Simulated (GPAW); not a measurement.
**Near-edge structure at the F K edge of LiHF2 (R-3m)**

Aim: the near-edge shape at the F K edge of LiHF2 (R-3m), and what the core hole does to it.

Method: X-ray absorption from dipole matrix elements to empty bands, plane-wave PAW LDA, in GPAW 26.7.0.

## (1) The starting structure

It takes space group R-3m (No. 166, trigonal). The conventional cell has a = 2.934 Å, b = 2.934 Å, c = 13.100 Å, α = 90.00°, β = 90.00°, γ = 120.00°. F has 1 H at 1.14 Å and 3 Li at 1.99 Å nearest. Nearest to Li lie 6 F at 1.99 Å. H has 2 F at 1.14 Å nearest. Farther neighbours and most contacts between anions are not listed.

As a file:

```xyz
4
Lattice="1.4670 0.8470 4.3667 -1.4670 0.8470 4.3667 0.0000 -1.6939 4.3667" Properties=species:S:1:pos:R:3 pbc="T T T"
F     0.0000    0.0000    7.6858
F     0.0000    0.0000    5.4143
Li    0.0000    0.0000    0.0000
H     0.0000    0.0000    6.5500
```

## (2) Ground state of the crystal

A plain self-consistent run shows whether there is a gap, which decides the set-up of the core-hole run.

scf.py

```python
import numpy as np
from ase import Atoms
from ase.parallel import parprint, paropen
from gpaw import GPAW, PW, FermiDirac, Mixer, MixerDif, setup_paths
from gpaw.test import gen
setup_paths.insert(0, '.')
gen('F', name='nch1s', xcname='LDA', corehole=(1, 0, 0), write_xml=True)
from gpaw.mpi import world
world.barrier()

atoms = Atoms('F2LiH',
    cell=[[1.46698359, 0.84696337, 4.36668872],
     [-1.46698359, 0.84696337, 4.36668872],
     [0, -1.69392674, 4.36668872]],
    scaled_positions=[[0.58669812, 0.58669812, 0.58669812],
     [0.41330188, 0.41330188, 0.41330188],
     [0, 0, 0],
     [0.5, 0.5, 0.5]],
    pbc=True)
atoms.calc = calc = GPAW(legacy_gpaw=True, mode=PW(500, force_complex_dtype=True), xc='LDA', setups={0: 'nch1s'},
    kpts={'size': (10, 10, 10), 'gamma': True}, occupations=FermiDirac(0.05),
    charge=0, mixer=Mixer(0.1, 5, 50), maxiter=150,
    convergence={'density': 0.0001, 'eigenstates': 1e-6}, txt='scf.txt')
energy = atoms.get_potential_energy() + calc.get_reference_energy()
ef = calc.get_fermi_level()
out = dict(energy=energy, fermi=ef, forces=atoms.get_forces().tolist())
parprint(f'all-electron energy {energy:.4f} eV, Fermi level {ef:.4f} eV')
ev = np.array([[calc.get_eigenvalues(k, s) for k in range(len(calc.get_ibz_k_points()))] for s in range(calc.get_number_of_spins())])
out['homo'], out['lumo'], out['counts'] = ev[ev < ef].max(), ev[ev > ef].min(), sorted(set((ev < ef).sum((0, 2)).tolist()))
out['filled'] = (ev[:, 0] < ef).sum(1).tolist()
import json
with paropen('out.json', 'w') as f:
    json.dump(out, f)
```

Started as:

```console
$ OMP_NUM_THREADS=1 mpirun -n 4 gpaw python scf.py
```

Numbers of over 12 decimals in the logs are rounded to 6 here.

What it wrote:

```text
Input parameters:
  convergence: {density: 0.0001,
                eigenstates: 1e-06}
  kpts: {gamma: True,
         size: (10, 10, 10)}
  maxiter: 150
  mixer: {backend: pulay,
          beta: 0.1,
          method: separate,
          nmaxold: 5,
          weight: 50}
  mode: {ecut: 500.0,
         force_complex_dtype: True,
         name: pw}
  occupations: {fixmagmom: False,
                name: fermi-dirac,
                width: 0.05}
  setups: {0: nch1s}

Initialize ...

[... PAW data sets ...]

Reference energy: -5609.655335  # eV

Spin-paired calculation

[... convergence settings ...]
Symmetries present (total): 6
  [... symmetry matrices ...]

1000 k-points: 10 x 10 x 10 Monkhorst-Pack grid + [1/20,1/20,1/20]
116 k-points in the irreducible part of the Brillouin zone
       k-points in crystal coordinates                weights
   0:     0.00000000    0.00000000    0.00000000          1/1000
   1:     0.10000000    0.00000000   -0.10000000          6/1000
   2:     0.10000000    0.00000000    0.00000000          6/1000
   3:     0.10000000    0.10000000   -0.10000000          6/1000
   4:     0.10000000    0.10000000    0.00000000          6/1000
   5:     0.10000000    0.10000000    0.10000000          2/1000
   6:     0.20000000   -0.10000000   -0.10000000          6/1000
   7:     0.20000000    0.00000000   -0.20000000          6/1000
   8:     0.20000000    0.00000000   -0.10000000         12/1000
   9:     0.20000000    0.00000000    0.00000000          6/1000
          ...
 115:     0.50000000    0.50000000    0.50000000          1/1000

Wave functions: Plane wave expansion
  Cutoff energy: 500.000 eV
  Number of coefficients (min, max): 814, 861
  Pulay-stress correction: 0.000000 eV/Ang^3 (de/decut=0.000000)
  Using FFTW library
  Wavefunction extrapolation:
    Improved wavefunction reuse through dual PAW basis

Occupation numbers: Fermi-Dirac:
  width: 0.0500  # eV

Eigensolver
   Davidson(niter=2)

Densities:
  Coarse grid: 25*25*25 grid
  Fine grid: 50*50*50 grid
  Total Charge: 0.000000

Density mixing:
  Method: separate
  Backend: pulay
  Linear mixing parameter: 0.1
  old densities: 5
  Width of damping distribution: 1.1
  Damping of long wavelength oscillations: 50

[... Hamiltonian set-up ...]
Number of atoms: 4
Number of atomic orbitals: 13
Number of bands in calculation: 13
Number of valence electrons: 16
Bands to converge: occupied

... initialized

Initializing position-dependent things.

Density initialized from atomic densities
Creating initial wave functions:
  13 bands from LCAO basis set

       F

       H
       F

       Li

Atomic positions and initial magnetic moments

Positions:
   0 F      0.000000    0.000000    7.685784    ( 0.0000,  0.0000,  0.0000)
   1 F     -0.000000   -0.000000    5.414282    ( 0.0000,  0.0000,  0.0000)
   2 Li     0.000000    0.000000    0.000000    ( 0.0000,  0.0000,  0.0000)
   3 H      0.000000    0.000000    6.550033    ( 0.0000,  0.0000,  0.0000)

Unit cell:
           periodic     x           y           z      points  spacing
  1. axis:    yes    1.466984    0.846963    4.366689    25     0.0998
  2. axis:    yes   -1.466984    0.846963    4.366689    25     0.0998
  3. axis:    yes    0.000000   -1.693927    4.366689    25     0.0998

  Lengths:   4.683733   4.683733   4.683733
  Angles:   36.505354  36.505354  36.505354

Effective grid spacing dv^(1/3) = 0.1277

iter:   1   -20.175792
iter:   2   -19.857626   -1.78  -1.12
iter:   3   -19.443355   -1.19  -1.20
iter:   4   -19.431831   -2.53  -1.47
iter:   5   -19.423291   -2.57  -1.88
iter:   6   -19.421002   -3.59  -2.36
iter:   7   -19.420587c  -4.44  -2.74
iter:   8   -19.420630c  -4.38  -3.11
iter:   9   -19.420554c  -4.82  -3.27
iter:  10   -19.420554c  -7.09c -4.59c

Converged after 10 iterations.

Dipole moment: (0.000000, -0.000000, 0.000000) |e|*Ang

Energy contributions relative to reference atoms: (reference = -5609.655335)

Kinetic:        +21.786928
Potential:      -22.325824
External:        +0.000000
XC:             -19.326615
Entropy (-ST):   -0.000000
Local:           +0.444957
SIC:             +0.000000
--------------------------
Free energy:    -19.420554
Extrapolated:   -19.420554

Showing only first 2 kpts
 Kpt  Band  Eigenvalues  Occupancy
  0     6     -2.63328    2.00000
  0     7     -2.63328    2.00000
  0     8      5.62706    0.00000
  0     9     10.31905    0.00000

  1     6     -2.73188    2.00000
  1     7     -2.67660    2.00000
  1     8      6.48460    0.00000
  1     9     11.29049    0.00000

Fermi level: 0.60248

Gap: 8.050 eV
Transition (v -> c):
  (s=0, k=83, n=7, [0.40, 0.40, 0.30]) -> (s=0, k=0, n=8, [0.00, 0.00, 0.00])
Direct/indirect transitions are different
Direct gap: 8.260 eV
Transition at: (s=0, k=0, n=7, [0.00, 0.00, 0.00])

Forces in eV/Ang:
  0 F    -0.00000    0.00000    0.15975
  1 F    -0.00000   -0.00000   -0.15975
  2 Li    0.00000    0.00000    0.00000
  3 H     0.00000   -0.00000   -0.00000
Scalar-relativistic atomic LDA calculation for F (Fluorine, Z=9)
Core hole in 1s state (1s occupation: 2.0)
300 radial gridpoints.
|------------------------------------------------|
|------------------------------------------------|
[... the atom generator's iteration count ...]

Energy contributions:
-------------------------
Kinetic:      +98.924702
XC:            -9.628727
Potential:   -188.480882
-------------------------
Total:        -99.184907

state      eigenvalue         ekin         rmax
-----------------------------------------------
1s^2.0 :   -24.213779    36.855229        0.115
2s^2.0 :    -1.089490     4.159703        0.767
2p^5.0 :    -0.415007     3.378968        0.703
-----------------------------------------------
(units: Bohr and Hartree)

Generating PAW setup
Kinetic energy of the core from tauc = 73.784289
Cutoffs:
rc(s)=1.200
rc(p)=1.200
rc(d)=1.200
rc(vbar)=1.080
rc(comp)=1.200
rc(nct)=1.200

Kinetic energy of the core states: 73.710458
Charge: 0.0
Core electrons: 2.0
Valence electrons: 7.0
Pseudo-core charge: 0.000387
Shape function alpha=6.944
Pseudo-electron charge 6.013308
state    eigenvalue         norm
--------------------------------
2s(2) :    -1.089490     1.062936
*s    :    -0.089490
2p(5) :    -0.415007     0.777410
*p    :     0.584993
*d    :     0.000000
--------------------------------

Diagonalizing with gridspacing h=0.050

state   all-electron     PAW
-------------------------------
2s:      -1.089490    -1.091166
2p:      -0.415007    -0.417133
*d:                    0.051257
*f:                    0.077758
-------------------------------
all-electron energy -5629.0759 eV, Fermi level 0.6025 eV
```

Run time: 12 s. Hardware: 4 MPI ranks of Intel Xeon Platinum 8259CL at 2.50GHz (Skylake/Cascade Lake), shared host; peak memory 0.2 GiB; 48 s of CPU time.

The mesh shows a gap of 8.05 eV, so the hole is first treated in a charged cell, without the excited electron.

## (3) Spectrum without a core hole, F atom 1

This cheap baseline ignores the attraction of the hole: it shows the absorber's empty states as they are in the ground state. The data set with a hole of occupation 0 only carries the core orbital.

The absorber has 1 H at 1.14 Å and 3 Li at 1.99 Å (distorted tetrahedral, site symmetry 3m).

xas.py

```python
import numpy as np
from ase import Atoms
from ase.parallel import parprint, paropen
from gpaw import GPAW, PW, FermiDirac, Mixer, MixerDif, setup_paths
from gpaw.test import gen
setup_paths.insert(0, '.')
gen('F', name='nch1s', xcname='LDA', corehole=(1, 0, 0), write_xml=True)
from gpaw.mpi import world
world.barrier()

atoms = Atoms('F2LiH',
    cell=[[1.46698359, 0.84696337, 4.36668872],
     [-1.46698359, 0.84696337, 4.36668872],
     [0, -1.69392674, 4.36668872]],
    scaled_positions=[[0.58669812, 0.58669812, 0.58669812],
     [0.41330188, 0.41330188, 0.41330188],
     [0, 0, 0],
     [0.5, 0.5, 0.5]],
    pbc=True)
atoms.calc = calc = GPAW(legacy_gpaw=True, mode=PW(500, force_complex_dtype=True), xc='LDA', setups={0: 'nch1s'},
    kpts={'size': (10, 10, 10), 'gamma': True}, occupations=FermiDirac(0.02),
    charge=0, mixer=Mixer(0.1, 5, 50), maxiter=150,
    convergence={'density': 0.0001, 'eigenstates': 1e-6}, txt='scf.txt')
energy = atoms.get_potential_energy() + calc.get_reference_energy()
ef = calc.get_fermi_level()
out = dict(energy=energy, fermi=ef, forces=atoms.get_forces().tolist())
parprint(f'all-electron energy {energy:.4f} eV, Fermi level {ef:.4f} eV')
ev = np.array([[calc.get_eigenvalues(k, s) for k in range(len(calc.get_ibz_k_points()))] for s in range(calc.get_number_of_spins())])
out['homo'], out['lumo'], out['counts'] = ev[ev < ef].max(), ev[ev > ef].min(), sorted(set((ev < ef).sum((0, 2)).tolist()))
out['filled'] = (ev[:, 0] < ef).sum(1).tolist()

from ase.units import Ha
from gpaw.xas import dipole_matrix_elements
nb = int(calc.get_number_of_electrons() / 2) + 23
top = nb
nscf = calc.fixed_density(kpts={'size': (9, 9, 9), 'gamma': True},
    convergence={'eigenstates': 1.0}, txt='nscf.txt')
nscf.diagonalize_full_hamiltonian(nbands=nb)
cell = atoms.cell.array
ops = [cell.T @ U.T @ np.linalg.inv(cell.T) for U in nscf.wfs.kd.symmetry.op_scc]
filled = [8]  # bands filled in the ground state, by spin
E = np.arange(-25, 34, 0.1)
fwhm = np.interp(E, [4, 25], [0.9, 3.5])
Y, X, zero, highest = 0, 0, 1e9, 1e9
for spin in range(nscf.get_number_of_spins()):
    wfs = nscf.wfs
    mine = wfs.bd.get_slice()  # this rank's bands
    A = dipole_matrix_elements(wfs.setups[0])
    eps = np.zeros((wfs.kd.nibzkpts, nb))
    d = np.zeros((3, A.shape[1], wfs.kd.nibzkpts, nb), complex)
    for kpt in wfs.kpt_u:
        if kpt.s == spin and 0 in kpt.P_ani:
            eps[kpt.k, mine] = kpt.eps_n * Ha
            d[:, :, kpt.k, mine] = (kpt.weight * wfs.nspins / 2) ** 0.5 * np.inner(A, kpt.P_ani[0])
    world.sum(eps)
    world.sum(d)
    T = np.einsum('amkn,bmkn->abkn', d, d.conj()).real
    T = sum(np.einsum('ai,ijkn,bj->abkn', R, T, R) for R in ops) / len(ops)
    empty = np.ones_like(eps, bool) & (np.arange(nb) >= filled[spin])
    zero, highest = min(zero, eps[empty].min()), min(highest, eps[:, top - 1].min())
    lines = [(eps, T, empty)] if spin == 0 else lines + [(eps, T, empty)]
for eps, T, empty in lines:
    f = np.einsum('aakn->akn', T).reshape(3, -1)
    x = eps.ravel() - zero
    w = np.interp(x, E, fwhm) / 2.35482
    g = np.exp(-0.5 * ((E[:, None] - x) / w) ** 2) / (w * (2 * np.pi) ** 0.5)
    Y = Y + (f * empty.ravel()) @ g.T
    X = X + (f * ~empty.ravel()) @ g.T
out.update(E=E.round(2).tolist(), xas=Y.tolist(), xes=X.tolist(), zero=zero, valid=highest - zero, nk=len(eps), nb=nb)
for i in range(0, len(E), 10):
    parprint(f'{E[i]:7.2f}', *(f'{v:10.3e}' for v in Y[:, i]))
import json
with paropen('out.json', 'w') as f:
    json.dump(out, f)
```

Started as:

```console
$ OMP_NUM_THREADS=1 mpirun -n 4 gpaw python xas.py
```

What it wrote:

```text
Input parameters:
  convergence: {density: 0.0001,
                eigenstates: 1e-06}
  kpts: {gamma: True,
         size: (10, 10, 10)}
  maxiter: 150
  mixer: {backend: pulay,
          beta: 0.1,
          method: separate,
          nmaxold: 5,
          weight: 50}
  mode: {ecut: 500.0,
         force_complex_dtype: True,
         name: pw}
  occupations: {fixmagmom: False,
                name: fermi-dirac,
[...]
*p    :     0.584993
*d    :     0.000000
--------------------------------

Diagonalizing with gridspacing h=0.050

state   all-electron     PAW
-------------------------------
2s:      -1.089490    -1.091166
2p:      -0.415007    -0.417133
*d:                    0.051257
*f:                    0.077758
-------------------------------
all-electron energy -5629.0759 eV, Fermi level 0.6025 eV
[...]
32.00  3.730e-05  3.730e-05  3.056e-05
  33.00  4.234e-05  4.234e-05  3.242e-05
[key lines of the parts left out:]
Converged after 10 iterations.
Dipole moment: (0.000000, -0.000000, 0.000000) |e|*Ang
Free energy:    -19.420554
Fermi level: 0.60248
```

The job ended after 42 s (4 MPI ranks; peak memory 0.3 GiB).

The F K spectrum, F atom 1, no core hole (energy from the lowest empty level; intensity scaled to a mean of 1 over the first 20 eV; polarised curves are means over the symmetry-equivalent atoms):

| E (eV) | isotropic | ε ⊥ c | ε ∥ c |
| --- | --- | --- | --- |
| -2.00 | 0.00 | 0.00 | 0.00 |
| -1.25 | 0.00 | 0.00 | 0.00 |
| -0.50 | 0.00 | 0.00 | 0.00 |
| 0.25 | 0.05 | 0.03 | 0.09 |
| 1.00 | 0.20 | 0.14 | 0.32 |
| 1.75 | 0.36 | 0.31 | 0.44 |
| 2.50 | 0.49 | 0.50 | 0.49 |
| 3.25 | 0.62 | 0.66 | 0.52 |
| 4.00 | 0.66 | 0.68 | 0.63 |
| 4.75 | 0.86 | 0.88 | 0.81 |
| 5.50 | 1.55 | 1.78 | 1.11 |
| 6.25 | 1.57 | 1.85 | 1.01 |
| 7.00 | 1.30 | 1.39 | 1.11 |
| 7.75 | 2.13 | 1.90 | 2.59 |
| 8.50 | 2.42 | 1.73 | 3.82 |
| 9.25 | 2.33 | 1.28 | 4.41 |
| 10.00 | 2.87 | 1.48 | 5.65 |
| 10.75 | 2.73 | 1.83 | 4.52 |
| 11.50 | 1.77 | 1.62 | 2.07 |
| 12.25 | 0.81 | 0.87 | 0.69 |
| 13.00 | 0.34 | 0.37 | 0.28 |
| 13.75 | 0.29 | 0.33 | 0.22 |
| 14.50 | 0.40 | 0.47 | 0.26 |
| 15.25 | 0.51 | 0.59 | 0.35 |
| 16.00 | 0.53 | 0.57 | 0.44 |
| 16.75 | 0.46 | 0.45 | 0.46 |
| 17.50 | 0.36 | 0.34 | 0.41 |
| 18.25 | 0.31 | 0.30 | 0.34 |
| 19.00 | 0.33 | 0.34 | 0.32 |
| 19.75 | 0.39 | 0.42 | 0.34 |
| 20.50 | 0.44 | 0.48 | 0.36 |
| 21.25 | 0.47 | 0.52 | 0.38 |
| 22.00 | 0.50 | 0.55 | 0.39 |
| 22.75 | 0.54 | 0.59 | 0.43 |
| 23.50 | 0.59 | 0.65 | 0.47 |
| 24.25 | 0.65 | 0.72 | 0.50 |
| 25.00 | 0.69 | 0.79 | 0.50 |
| 25.75 | 0.73 | 0.86 | 0.47 |
| 26.50 | 0.76 | 0.93 | 0.42 |
| 27.25 | 0.79 | 0.99 | 0.40 |
| 28.00 | 0.82 | 1.03 | 0.39 |
| 28.75 | 0.81 | 1.01 | 0.41 |
| 29.50 | 0.77 | 0.93 | 0.44 |
| 30.25 | 0.71 | 0.82 | 0.49 |
| 31.00 | 0.67 | 0.73 | 0.54 |
| 31.75 | 0.67 | 0.71 | 0.58 |

Main maxima below 24 eV (height): 5.9 eV (1.75), 8.3 eV (2.45), 10.3 eV (2.96) and 15.7 eV (0.53). A K edge sees empty p states on the absorber.

The same matrix elements for filled bands give the F K emission of F atom 1 (ground-state approximation; energy from the lowest empty level, largest value 1):

| E (eV) | emission |
| --- | --- |
| -24.00 | 0.00 |
| -23.25 | 0.00 |
| -22.50 | 0.00 |
| -21.75 | 0.00 |
| -21.00 | 0.00 |
| -20.25 | 0.00 |
| -19.50 | 0.00 |
| -18.75 | 0.00 |
| -18.00 | 0.00 |
| -17.25 | 0.00 |
| -16.50 | 0.00 |
| -15.75 | 0.00 |
| -15.00 | 0.00 |
| -14.25 | 0.01 |
| -13.50 | 0.16 |
| -12.75 | 0.17 |
| -12.00 | 0.01 |
| -11.25 | 0.02 |
| -10.50 | 0.25 |
| -9.75 | 0.57 |
| -9.00 | 0.94 |
| -8.25 | 0.70 |
| -7.50 | 0.06 |
| -6.75 | 0.00 |
| -6.00 | 0.00 |
| -5.25 | 0.00 |
| -4.50 | 0.00 |
| -3.75 | 0.00 |
| -3.00 | 0.00 |
| -2.25 | 0.00 |
| -1.50 | 0.00 |
| -0.75 | 0.00 |
| 0.00 | 0.00 |
| 0.75 | 0.00 |
| 1.50 | 0.00 |
| 2.25 | 0.00 |
| 3.00 | 0.00 |

Emission maxima: -13.2 eV (0.22) and -8.8 eV (1.00).

## (4) Reference energy of the supercell

The photon energy needs a difference of total energies, so the cell and mesh of the coming hole run are first run without a hole.

scf.py, as its differences from that of step 2:

```diff
@@ -10,13 +10,25 @@
 
-atoms = Atoms('F2LiH',
-    cell=[[1.46698359, 0.84696337, 4.36668872],
-     [-1.46698359, 0.84696337, 4.36668872],
-     [0, -1.69392674, 4.36668872]],
-    scaled_positions=[[0.58669812, 0.58669812, 0.58669812],
-     [0.41330188, 0.41330188, 0.41330188],
+atoms = Atoms('F8Li4H4',
+    cell=[[2.93396717, -1.69392674, 4.36668872],
+     [-2.93396717, -1.69392674, 4.36668872],
+     [0, -3.38785348, -4.36668872]],
+    scaled_positions=[[0.58669812, 0.58669812, 0.41330188],
+     [0.08669812, 0.08669812, 0.41330188],
+     [0.58669812, 0.08669812, 0.91330188],
+     [0.08669812, 0.58669812, 0.91330188],
+     [0.41330188, 0.41330188, 0.58669812],
+     [0.91330188, 0.91330188, 0.58669812],
+     [0.41330188, 0.91330188, 0.08669812],
+     [0.91330188, 0.41330188, 0.08669812],
      [0, 0, 0],
-     [0.5, 0.5, 0.5]],
+     [0.5, 0.5, 0],
+     [0, 0.5, 0.5],
+     [0.5, 0, 0.5],
+     [0.5, 0.5, 0.5],
+     [0, 0, 0.5],
+     [0.5, 0, 0],
+     [0, 0.5, 0]],
     pbc=True)
 atoms.calc = calc = GPAW(legacy_gpaw=True, mode=PW(500, force_complex_dtype=True), xc='LDA', setups={0: 'nch1s'},
-    kpts={'size': (10, 10, 10), 'gamma': True}, occupations=FermiDirac(0.05),
+    kpts={'size': (4, 4, 4), 'gamma': True}, occupations=FermiDirac(0.02),
     charge=0, mixer=Mixer(0.1, 5, 50), maxiter=150,
```

Started as:

```console
$ OMP_NUM_THREADS=1 mpirun -n 4 gpaw python scf.py
```

What it wrote:

```text
Input parameters:
  convergence: {density: 0.0001,
                eigenstates: 1e-06}
  kpts: {gamma: True,
         size: (4, 4, 4)}
  maxiter: 150
  mixer: {backend: pulay,
          beta: 0.1,
          method: separate,
          nmaxold: 5,
          weight: 50}
  mode: {ecut: 500.0,
         force_complex_dtype: True,
         name: pw}
  occupations: {fixmagmom: False,
                name: fermi-dirac,
[...]
--------------------------------
2s(2) :    -1.089490     1.062936
*s    :    -0.089490
2p(5) :    -0.415007     0.777410
*p    :     0.584993
*d    :     0.000000
--------------------------------

Diagonalizing with gridspacing h=0.050

state   all-electron     PAW
-------------------------------
2s:      -1.089490    -1.091166
2p:      -0.415007    -0.417133
*d:                    0.051257
*f:                    0.077758
-------------------------------
all-electron energy -22516.3062 eV, Fermi level 0.6030 eV
[key lines of the parts left out:]
Converged after 12 iterations.
Dipole moment: (-0.000000, 0.000000, 0.000000) |e|*Ang
Free energy:    -77.684851
Fermi level: 0.60297
```

Elapsed: 25 s, on 4 MPI ranks; peak memory 0.28 GiB.

Reference energy: -22516.306 eV with the cores included.

[end of part 1 of 3]

[Banner, clock and machine lines of the logs are left out without a mark of their own.]

[Logs are printed without paths, hosts, clocks, repeated set-up lines and the standing remarks that a program may print on its own settings, such as how far it seeks lower states.]

[Hosts, paths, dates, database ids (printed as entryN), source tags and the programs' standing remarks are cut or masked in the printed files.]

[Lists of maxima count a maximum above −3 eV only where it reaches 4 % of the highest in the window and stands out from its surroundings by 2 % of it (1.5 % where it reaches 55 %); shoulders and weaker maxima are passed over, and of the rest the first, up to two pre-edge ones and the few strongest are named.]
